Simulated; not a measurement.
# A thicker film of NaH (110) from two thinner ones

In a field along its normal an insulating film takes a dipole p. Written as a length, p/(ε₀AE), it should grow by 1 − 1/ε for each ångström added.

Set-up. Plane waves with PAW datasets (the program's set soft_2), PBEsol; rocksalt films relaxed at a bulk in-plane lattice constant near the measured one, then held in weak fields of both signs with a dipole correction (A is the cell's area, E the outer field).

| run | distance between the outer atoms (Å) | p/(ε₀AE) (Å) |
| --- | --- | --- |
| 5 units | 6.555 | 6.648 |
| 8 units | 11.606 | 10.116 |
| 12 units | 18.340 | ? |

Q: Estimate the withheld value from the rows shown.

Two rows fix a line: slope = (10.116 − 6.648) / (11.606 − 6.555) = 0.6866, intercept 2.1473. That slope means ε = 1/(1 − 0.6866) = 3.19. At 18.340 it gives 0.6866 × 18.340 + 2.1473 = 14.740 Å, beyond the rows fitted. Rounding of the rows alone allows about ±0.003 Å there; two rows can't show whether the line holds.

The run itself gives 14.768 Å: a miss of +0.028 Å, or 0.2 % of the value. The length is met to within 1 %, though ε is more sensitive than the length: the two thickest films give ε = 3.23.

**Limits.** This is the electronic response alone. A unit is one step of the cut along the normal (a plane, a pair of planes or a cell), and the layers relax along it, away from their bulk spacing where the functional's lattice constant differs from the one held.

Measured cost of this study's runs, whether or not they are used above (PBEsol, NaH, k-mesh 8×6×1, cutoff 420 eV), all on 4 threads of Intel Xeon Platinum 8488C (Sapphire Rapids), shared host:

| run | atoms | runs | wall time |
| --- | --- | --- | --- |
| relaxation of atoms | 10 | 3 | 13 to 16 s each |
| SCF | 10 | 3 | 4.9 to 5.7 s each |
| relaxation of atoms | 16 | 1 | 30 s |
| SCF | 16 | 3 | 9.8 to 13 s each |
| relaxation of atoms | 24 | 3 | 49 to 73 s each |
| SCF and DOS | 24 | 1 | 21 s |
| SCF | 24 | 2 | 24 s each |
